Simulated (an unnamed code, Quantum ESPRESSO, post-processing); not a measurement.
# Charging Pt(111), 4 layers, one monolayer of Li on fcc sites, part 4 of 6

Aim: potential against charge for Pt(111), 4 layers, one monolayer of Li on fcc sites facing a metal electrode, and the capacitance that follows.

Quantum ESPRESSO 7.5; plane-wave DFT, PBE, GBRV ultrasoft pseudopotentials; geometry by the unnamed code with PAW datasets.

So far. Step 7 (Self-consistent run): The run needed 22 iterations to bring the estimated error under 1e-08 Ry. Step 7 (Self-consistent run): The electrode's potential over the Fermi level goes from 2.275 to 3.496 eV, the far face's from 5.699 to 5.705 eV.

## Step 8: SCF with pw.x: charge 0.01 e

q3.in reads:

```
&control
  prefix = 'q3'
  outdir = './out'
  pseudo_dir = './pseudo'
  calculation = 'scf'
  tprnfor = .true.
/
&system
  ibrav = 0
  nat = 5
  ntyp = 2
  ecutwfc = 40
  ecutrho = 200
  occupations = 'smearing'
  smearing = 'mv'
  degauss = 0.02
  assume_isolated = 'esm'
  esm_bc = 'bc3'
  tot_charge = 0.01
/
&electrons
  conv_thr = 1e-08
  mixing_beta = 0.4
  electron_maxstep = 120
  mixing_mode = 'local-TF'
  startingpot = 'file'
/
ATOMIC_SPECIES
  Pt  195.0840  pt_pbe_v1.4.uspp.F.UPF
  Li  6.9400  li_pbe_v1.4.uspp.F.UPF
CELL_PARAMETERS angstrom
  2.77185858225975 0.00000000002887 0.00000000000000
  1.38592929110487 2.40049994794929 0.00000000000000
  0.00000000000000 0.00000000000000 24.78963916570000
ATOMIC_POSITIONS crystal
  Pt  -0.000000000000 -0.000000000000 -0.142660902387
  Pt  0.333333333333 0.333333333333 -0.051364169887
  Pt  0.666666666667 0.666666666667 0.042736471818
  Pt  -0.000000000000 -0.000000000000 0.140039604566
  Li  0.333333333333 0.333333333333 0.219321961763
K_POINTS automatic
  12 12 1 0 0 0
```

Launch:

```
$ cp -r out/q2.save out/q3.save
$ OMP_NUM_THREADS=1 mpirun -n 4 pw.x -nk 4 -in q3.in > q3.out
```

Output:

```text
[banner, memory and clock lines left out]
Program PWSCF v.7.5 starts
[...]
Message from routine setup:
[...]
number of electrons       =        66.99
     number of Kohn-Sham states=           40
     kinetic-energy cutoff     =      40.0000  Ry
     charge density cutoff     =     200.0000  Ry
[...]
number of k points=    19  Marzari-Vanderbilt smearing, width (Ry)=  0.0200
[...]
Dense  grid:    53161 G-vectors     FFT dimensions: (  24,  24, 216)
[...]
The initial density is read from file :
[...]
negative rho (up, down):  6.905E-01 0.000E+00
     Starting wfcs are   53 randomized atomic wfcs
[...]
negative rho (up, down):  6.919E-01 0.000E+00
[...]
estimated scf accuracy    <       1.99637174 Ry
[...]
negative rho (up, down):  6.924E-01 0.000E+00
[...]
estimated scf accuracy    <       0.17751763 Ry
[...]
negative rho (up, down):  6.918E-01 0.000E+00
[...]
estimated scf accuracy    <       0.04258221 Ry
[...]
negative rho (up, down):  6.908E-01 0.000E+00
[...]
estimated scf accuracy    <       0.01105971 Ry
[...]
negative rho (up, down):  6.898E-01 0.000E+00
[...]
estimated scf accuracy    <       0.00329322 Ry
[...]
negative rho (up, down):  6.901E-01 0.000E+00
[...]
estimated scf accuracy    <       0.00560546 Ry
[...]
negative rho (up, down):  6.910E-01 0.000E+00
[...]
estimated scf accuracy    <       0.00128706 Ry
[...]
negative rho (up, down):  6.904E-01 0.000E+00
[...]
estimated scf accuracy    <       0.00010196 Ry
[...]
negative rho (up, down):  6.904E-01 0.000E+00
[...]
estimated scf accuracy    <       0.00008584 Ry
[...]
negative rho (up, down):  6.901E-01 0.000E+00
[...]
estimated scf accuracy    <       0.00005580 Ry
[...]
negative rho (up, down):  6.898E-01 0.000E+00
[...]
estimated scf accuracy    <       0.00077112 Ry
[...]
negative rho (up, down):  6.904E-01 0.000E+00
[...]
estimated scf accuracy    <       0.00018558 Ry
[...]
negative rho (up, down):  6.907E-01 0.000E+00
[...]
estimated scf accuracy    <       0.00001656 Ry
[...]
negative rho (up, down):  6.906E-01 0.000E+00
[...]
estimated scf accuracy    <       0.00002019 Ry
[...]
negative rho (up, down):  6.907E-01 0.000E+00
[...]
estimated scf accuracy    <       0.00004513 Ry
[...]
negative rho (up, down):  6.906E-01 0.000E+00
[...]
estimated scf accuracy    <       0.00000405 Ry
[...]
negative rho (up, down):  6.906E-01 0.000E+00
[...]
estimated scf accuracy    <       0.00000175 Ry
[...]
negative rho (up, down):  6.906E-01 0.000E+00
[...]
estimated scf accuracy    <       0.00000014 Ry
[...]
negative rho (up, down):  6.906E-01 0.000E+00
[...]
estimated scf accuracy    <       0.00000008 Ry
[...]
negative rho (up, down):  6.906E-01 0.000E+00
[...]
estimated scf accuracy    <       0.00000012 Ry
[...]
negative rho (up, down):  6.906E-01 0.000E+00
[...]
estimated scf accuracy    <       0.00000002 Ry
[...]
negative rho (up, down):  6.906E-01 0.000E+00
[...]
estimated scf accuracy    <       0.00000001 Ry
[...]
negative rho (up, down):  6.906E-01 0.000E+00
[...]
the Fermi energy is    -4.7612 ev
!    total energy              =    -857.23098957 Ry
     estimated scf accuracy    <          1.8E-09 Ry
     smearing contrib. (-TS)   =      -0.00012667 Ry
     internal energy E=F+TS    =    -857.23086289 Ry
[...]
one-electron contribution =  -95134.00678912 Ry
     hartree contribution      =   47559.89947817 Ry
     xc contribution           =    -230.95657720 Ry
     ewald contribution        =   46947.83302525 Ry
     convergence has been achieved in  23 iterations
     negative rho (up, down):  6.906E-01 0.000E+00
[...]
Total force =     0.026787     Total SCF correction =     0.000427
[...]
```

This step gave:

* Fermi energy: -4.761 eV
* vacuum line at the lower end of the cell, over the Fermi level: 5.702 eV
* slope of the potential above: 0.2719 eV/Å
* vacuum line at the upper end of the cell, over the Fermi level: 4.761 eV

The electrode's potential over the Fermi level goes from 3.496 to 4.761 eV, the far face's from 5.705 to 5.702 eV.

## Step 9: Self-consistent run: charge 0.02 e

q4.in is the input of step 8 with these lines changed:

```diff
@@ -1,3 +1,3 @@
 &control
-  prefix = 'q3'
+  prefix = 'q4'
   outdir = './out'
@@ -18,3 +18,3 @@
   esm_bc = 'bc3'
-  tot_charge = 0.01
+  tot_charge = 0.02
 /
```

Launch:

```
$ cp -r out/q3.save out/q4.save
$ OMP_NUM_THREADS=1 mpirun -n 4 pw.x -nk 4 -in q4.in > q4.out
```

Output:

```text
[banner, memory and clock lines left out]
Program PWSCF v.7.5 starts
[...]
Message from routine setup:
[...]
number of electrons       =        66.98
     number of Kohn-Sham states=           40
     kinetic-energy cutoff     =      40.0000  Ry
     charge density cutoff     =     200.0000  Ry
[...]
number of k points=    19  Marzari-Vanderbilt smearing, width (Ry)=  0.0200
[...]
Dense  grid:    53161 G-vectors     FFT dimensions: (  24,  24, 216)
[...]
The initial density is read from file :
[...]
negative rho (up, down):  6.905E-01 0.000E+00
     Starting wfcs are   53 randomized atomic wfcs
[...]
negative rho (up, down):  6.918E-01 0.000E+00
[...]
estimated scf accuracy    <       1.97567224 Ry
[...]
negative rho (up, down):  6.923E-01 0.000E+00
[...]
estimated scf accuracy    <       0.16259722 Ry
[...]
negative rho (up, down):  6.918E-01 0.000E+00
[...]
estimated scf accuracy    <       0.05359674 Ry
[...]
negative rho (up, down):  6.909E-01 0.000E+00
[...]
estimated scf accuracy    <       0.01627673 Ry
[...]
negative rho (up, down):  6.899E-01 0.000E+00
[...]
estimated scf accuracy    <       0.00276042 Ry
[...]
negative rho (up, down):  6.903E-01 0.000E+00
[...]
estimated scf accuracy    <       0.00698077 Ry
[...]
negative rho (up, down):  6.906E-01 0.000E+00
[...]
estimated scf accuracy    <       0.00166001 Ry
[...]
negative rho (up, down):  6.901E-01 0.000E+00
[...]
estimated scf accuracy    <       0.00064938 Ry
[...]
negative rho (up, down):  6.897E-01 0.000E+00
[...]
estimated scf accuracy    <       0.00053699 Ry
[...]
negative rho (up, down):  6.903E-01 0.000E+00
[...]
estimated scf accuracy    <       0.00011992 Ry
[...]
negative rho (up, down):  6.904E-01 0.000E+00
[...]
estimated scf accuracy    <       0.00076531 Ry
[...]
negative rho (up, down):  6.902E-01 0.000E+00
[...]
estimated scf accuracy    <       0.00038575 Ry
[...]
negative rho (up, down):  6.903E-01 0.000E+00
[...]
estimated scf accuracy    <       0.00033175 Ry
[...]
negative rho (up, down):  6.906E-01 0.000E+00
[...]
estimated scf accuracy    <       0.00002095 Ry
[...]
negative rho (up, down):  6.907E-01 0.000E+00
[...]
estimated scf accuracy    <       0.00000848 Ry
[...]
negative rho (up, down):  6.906E-01 0.000E+00
[...]
estimated scf accuracy    <       0.00000050 Ry
[...]
negative rho (up, down):  6.906E-01 0.000E+00
[...]
estimated scf accuracy    <       0.00000776 Ry
[...]
negative rho (up, down):  6.906E-01 0.000E+00
[...]
estimated scf accuracy    <       0.00000682 Ry
[...]
negative rho (up, down):  6.906E-01 0.000E+00
[...]
estimated scf accuracy    <       0.00000095 Ry
[...]
negative rho (up, down):  6.906E-01 0.000E+00
[...]
estimated scf accuracy    <       0.00000012 Ry
[...]
negative rho (up, down):  6.906E-01 0.000E+00
[...]
estimated scf accuracy    <       0.00000002 Ry
[...]
negative rho (up, down):  6.906E-01 0.000E+00
[...]
estimated scf accuracy    <       0.00000005 Ry
[...]
negative rho (up, down):  6.906E-01 0.000E+00
[...]
estimated scf accuracy    <       0.00000006 Ry
[...]
negative rho (up, down):  6.906E-01 0.000E+00
[...]
estimated scf accuracy    <       0.00000008 Ry
[...]
negative rho (up, down):  6.906E-01 0.000E+00
[...]
estimated scf accuracy    <       0.00000008 Ry
[...]
negative rho (up, down):  6.906E-01 0.000E+00
[...]
estimated scf accuracy    <       0.00000009 Ry
[...]
negative rho (up, down):  6.906E-01 0.000E+00
[...]
estimated scf accuracy    <       0.00000004 Ry
[...]
negative rho (up, down):  6.906E-01 0.000E+00
[...]
estimated scf accuracy    <       0.00000001 Ry
[...]
negative rho (up, down):  6.906E-01 0.000E+00
[...]
the Fermi energy is    -6.0599 ev
!    total energy              =    -857.22696892 Ry
     estimated scf accuracy    <          8.5E-09 Ry
     smearing contrib. (-TS)   =      -0.00011169 Ry
     internal energy E=F+TS    =    -857.22685722 Ry
[...]
one-electron contribution =  -95127.61522718 Ry
     hartree contribution      =   47553.50943823 Ry
     xc contribution           =    -230.95409352 Ry
     ewald contribution        =   46947.83302525 Ry
     convergence has been achieved in  29 iterations
     negative rho (up, down):  6.906E-01 0.000E+00
[...]
Total force =     0.026913     Total SCF correction =     0.001076
[...]
```

Numbers from this step:

| Quantity | Value |
| --- | --- |
| Fermi energy | -6.060 eV |
| vacuum line at the lower end of the cell, over the Fermi level | 5.707 eV |
| slope of the potential above | 0.5436 eV/Å |
| vacuum line at the upper end of the cell, over the Fermi level | 6.059 eV |

The electrode's potential over the Fermi level goes from 4.761 to 6.059 eV, the far face's from 5.702 to 5.707 eV.

## Step 10: SCF with pw.x: charge 0.0399 e

q5.in is the input of step 9 with these lines changed:

```diff
@@ -1,3 +1,3 @@
 &control
-  prefix = 'q4'
+  prefix = 'q5'
   outdir = './out'
@@ -18,3 +18,3 @@
   esm_bc = 'bc3'
-  tot_charge = 0.02
+  tot_charge = 0.0399
 /
```

Launch:

```
$ cp -r out/q4.save out/q5.save
$ OMP_NUM_THREADS=1 mpirun -n 4 pw.x -nk 4 -in q5.in > q5.out
```

Output:

```text
[banner, memory and clock lines left out]
Program PWSCF v.7.5 starts
[...]
Message from routine setup:
[...]
number of electrons       =        66.96
     number of Kohn-Sham states=           40
     kinetic-energy cutoff     =      40.0000  Ry
     charge density cutoff     =     200.0000  Ry
[...]
number of k points=    19  Marzari-Vanderbilt smearing, width (Ry)=  0.0200
[...]
Dense  grid:    53161 G-vectors     FFT dimensions: (  24,  24, 216)
[...]
The initial density is read from file :
[...]
negative rho (up, down):  6.904E-01 0.000E+00
     Starting wfcs are   53 randomized atomic wfcs
[...]
negative rho (up, down):  6.926E-01 0.000E+00
[...]
estimated scf accuracy    <       7.67046551 Ry
[...]
negative rho (up, down):  6.937E-01 0.000E+00
[...]
estimated scf accuracy    <       0.39678208 Ry
[...]
negative rho (up, down):  6.941E-01 0.000E+00
[...]
estimated scf accuracy    <       0.23197245 Ry
[...]
negative rho (up, down):  6.914E-01 0.000E+00
[...]
estimated scf accuracy    <       0.09851337 Ry
[...]
negative rho (up, down):  6.900E-01 0.000E+00
[...]
estimated scf accuracy    <       0.01440019 Ry
[...]
negative rho (up, down):  6.893E-01 0.000E+00
[...]
estimated scf accuracy    <       0.01095797 Ry
[...]
negative rho (up, down):  6.893E-01 0.000E+00
[...]
estimated scf accuracy    <       0.01346485 Ry
[...]
negative rho (up, down):  6.898E-01 0.000E+00
[...]
estimated scf accuracy    <       0.01283647 Ry
[...]
negative rho (up, down):  6.913E-01 0.000E+00
[...]
estimated scf accuracy    <       0.00924108 Ry
[...]
negative rho (up, down):  6.911E-01 0.000E+00
[...]
estimated scf accuracy    <       0.00491839 Ry
[...]
negative rho (up, down):  6.902E-01 0.000E+00
[...]
estimated scf accuracy    <       0.00380553 Ry
[...]
negative rho (up, down):  6.898E-01 0.000E+00
[...]
estimated scf accuracy    <       0.00179421 Ry
[...]
negative rho (up, down):  6.895E-01 0.000E+00
[...]
estimated scf accuracy    <       0.00029199 Ry
[...]
negative rho (up, down):  6.897E-01 0.000E+00
[...]
estimated scf accuracy    <       0.00019808 Ry
[...]
negative rho (up, down):  6.902E-01 0.000E+00
[...]
estimated scf accuracy    <       0.00085590 Ry
[...]
negative rho (up, down):  6.900E-01 0.000E+00
[...]
estimated scf accuracy    <       0.00147294 Ry
[...]
negative rho (up, down):  6.904E-01 0.000E+00
[...]
estimated scf accuracy    <       0.00004776 Ry
[...]
negative rho (up, down):  6.904E-01 0.000E+00
[...]
estimated scf accuracy    <       0.00114434 Ry
[...]
negative rho (up, down):  6.905E-01 0.000E+00
[...]
estimated scf accuracy    <       0.00035004 Ry
[...]
negative rho (up, down):  6.906E-01 0.000E+00
[...]
estimated scf accuracy    <       0.00001110 Ry
[...]
negative rho (up, down):  6.906E-01 0.000E+00
[...]
estimated scf accuracy    <       0.00003030 Ry
[...]
negative rho (up, down):  6.906E-01 0.000E+00
[...]
estimated scf accuracy    <       0.00003400 Ry
[...]
negative rho (up, down):  6.907E-01 0.000E+00
[...]
estimated scf accuracy    <       0.00000078 Ry
[...]
negative rho (up, down):  6.907E-01 0.000E+00
[...]
estimated scf accuracy    <       0.00000064 Ry
[...]
negative rho (up, down):  6.907E-01 0.000E+00
[...]
estimated scf accuracy    <       0.00000011 Ry
[...]
negative rho (up, down):  6.907E-01 0.000E+00
[...]
estimated scf accuracy    <       0.00000008 Ry
[...]
negative rho (up, down):  6.906E-01 0.000E+00
[...]
estimated scf accuracy    <       0.00000009 Ry
[...]
negative rho (up, down):  6.907E-01 0.000E+00
[...]
estimated scf accuracy    <       0.00000006 Ry
[...]
negative rho (up, down):  6.907E-01 0.000E+00
[...]
estimated scf accuracy    <       0.00000006 Ry
[...]
negative rho (up, down):  6.907E-01 0.000E+00
[...]
estimated scf accuracy    <       0.00000005 Ry
[...]
negative rho (up, down):  6.907E-01 0.000E+00
[...]
estimated scf accuracy    <       0.00000003 Ry
[...]
negative rho (up, down):  6.907E-01 0.000E+00
[...]
estimated scf accuracy    <       0.00000002 Ry
[...]
negative rho (up, down):  6.907E-01 0.000E+00
[...]
the Fermi energy is    -8.7209 ev
!    total energy              =    -857.21614344 Ry
     estimated scf accuracy    <          8.3E-09 Ry
     smearing contrib. (-TS)   =      -0.00007138 Ry
     internal energy E=F+TS    =    -857.21607205 Ry
[...]
one-electron contribution =  -95114.48285025 Ry
     hartree contribution      =   47540.38275923 Ry
     xc contribution           =    -230.94900628 Ry
     ewald contribution        =   46947.83302525 Ry
     convergence has been achieved in  33 iterations
     negative rho (up, down):  6.907E-01 0.000E+00
[...]
Total force =     0.027129     Total SCF correction =     0.000725
[...]
```

Numbers from this step:

* Fermi energy: -8.721 eV
* vacuum line at the lower end of the cell, over the Fermi level: 5.704 eV
* slope of the potential above: 1.084 eV/Å
* vacuum line at the upper end of the cell, over the Fermi level: 8.719 eV

The electrode's potential over the Fermi level goes from 6.059 to 8.719 eV, the far face's from 5.707 to 5.704 eV.

Gauss's law asks for a slope of 180.95 q/A = 1.085 eV/Å in the gap; the run gives 1.084.

Each curve counts from the Fermi level of its own run.

The potential energy (potential at -0.02 e) oscillates, so the rows of the table below give means over windows of 2.41 Å about each position, cut where the curve ends. Its maxima inside the range that stand out by 2 % of the span (Å: eV): -2.4: -0.222, -0.1: 0.196, 2.3: 0.754, 4.7: 0.306, 8.0: 3.14. Its minima: -3.6: -25.1, -1.3: -25.4, 1.0: -25.2, 3.4: -25.2, 5.5: -3.57.

The runs together. The potential energy by z; means over each step:

```
 z (Å)  potential at -0.02 e (eV)  potential at -0.01 e (eV)  potential at 0 e (eV)  potential at 0.01 e (eV)  potential at 0.02 e (eV)  potential at 0.0399 e (eV)
-11.19                       5.70                       5.70                   5.71                      5.70                      5.71                        5.70
 -8.78                       5.70                       5.70                   5.70                      5.70                      5.71                        5.70
 -6.37                       5.59                       5.58                   5.59                      5.59                      5.59                        5.59
 -3.96                     -10.00                     -10.00                 -10.00                    -10.00                    -10.00                       -10.0
 -1.54                      -11.7                      -11.7                  -11.7                     -11.7                     -11.7                       -11.7
  0.87                      -11.4                      -11.4                  -11.4                     -11.4                     -11.4                       -11.4
  3.28                      -11.2                      -11.2                  -11.2                     -11.2                     -11.2                       -11.2
  5.69                     -0.981                      -1.00                  -1.02                     -1.05                     -1.07                       -1.13
  8.10                       2.94                       3.04                   3.18                      3.34                      3.51                        3.91
 10.51                       2.13                       2.78                   3.49                      4.25                      5.03                        6.67
```

## Step 11: Potential against charge, and the capacitance

Read from the output:

| Item | Value |
| --- | --- |
| mean capacitance (straight-line fit) | 1.893 μF/cm² |
| effective gap ε₀/C | 4.678 Å |

The electrode's potential less the Fermi level by charge of the slab:

```csv
charge of the slab (1e13 e/cm²),electrode's potential less the Fermi level (eV)
-3.01,1.12
-1.50,2.27
0.00,3.50
1.50,4.76
3.01,6.06
6.00,8.72
```

Differential capacitance against charge of the slab:

| charge of the slab (1e13 e/cm²) | differential capacitance (μF/cm²) |
| --- | --- |
| -2.25 | 2.09 |
| -0.75 | 1.97 |
| 0.75 | 1.90 |
| 2.25 | 1.85 |
| 4.50 | 1.80 |

(Continued in part 5 of 6.)

[Logs are printed without paths, hosts, clocks, repeated set-up lines and the standing remarks that a program may print on its own settings, such as how far it seeks lower states.]

[Hosts, paths, dates, database ids (printed as entryN), source tags and the programs' standing remarks are cut or masked in the printed files.]

[Maps of the electrostatic potential energy from the unnamed code leave out the sawtooth potential of an applied field or a dipole correction, so their vacuum need not be flat; planar profiles and work functions include it.]
